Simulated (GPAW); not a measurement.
MgO (honeycomb monolayer), treated twice.

The cell holds 2 atoms: 1 Mg and 1 O. Cell: a = 3.299 Å, b = 3.299 Å, c = 11.400 Å, α = 90.0°, β = 90.0°, γ = 120.0°. Vacuum lies along c.

```xyz
2
Lattice="3.2992 0.0000 0.0000 -1.6496 2.8572 0.0000 0.0000 0.0000 11.4000" Properties=species:S:1:pos:R:3
Mg    0.0000    1.9048    5.7003
O     1.6496    0.9524    5.6995
```

The structure was relaxed with PBE. The runs that relaxed it are not among those shown.

The first (GPAW, one-shot HSE06 on PBE, PAW, 12×12×1 mesh, static) moved the gap on the mesh from 3.38 eV to 4.90 eV.

**Question.** What gap does the second give (GPAW, one-shot PBE0 on PBE, PAW, 12×12×1 mesh, static)?

5.65 eV, that is +0.75 eV from the first. A hybrid holds a fixed share of exchange, and no screening is computed.

Wall times in the study that this comes from, which may hold more runs than are used here (GPAW, MgO, 2 atoms, k-mesh 12×12×1, cutoff 600 eV), all on 4 MPI ranks of Arm Neoverse V1, shared host:

| run | level | wall time |
| --- | --- | --- |
| SCF | PBE | 6.9 s |
| hybrid levels | HSE06 on PBE | 4.8 s |
| hybrid levels | PBE0 on PBE | 6.5 s |

Each time is that of one step. Some steps read the files of earlier runs, which need not all be listed here.

[Paths, hosts, dates, memory and timing lines, banners, echoed tables and standing remarks are left out of the program output.]

[Logs are printed without paths, hosts, clocks, repeated set-up lines and the standing remarks that a program may print on its own settings, such as how far it seeks lower states.]

[Runs of the session that timed out or met a known fault of the program may be left out.]

[Hosts, paths, dates, database ids (printed as entryN), source tags and the programs' standing remarks are cut or masked in the printed files.]
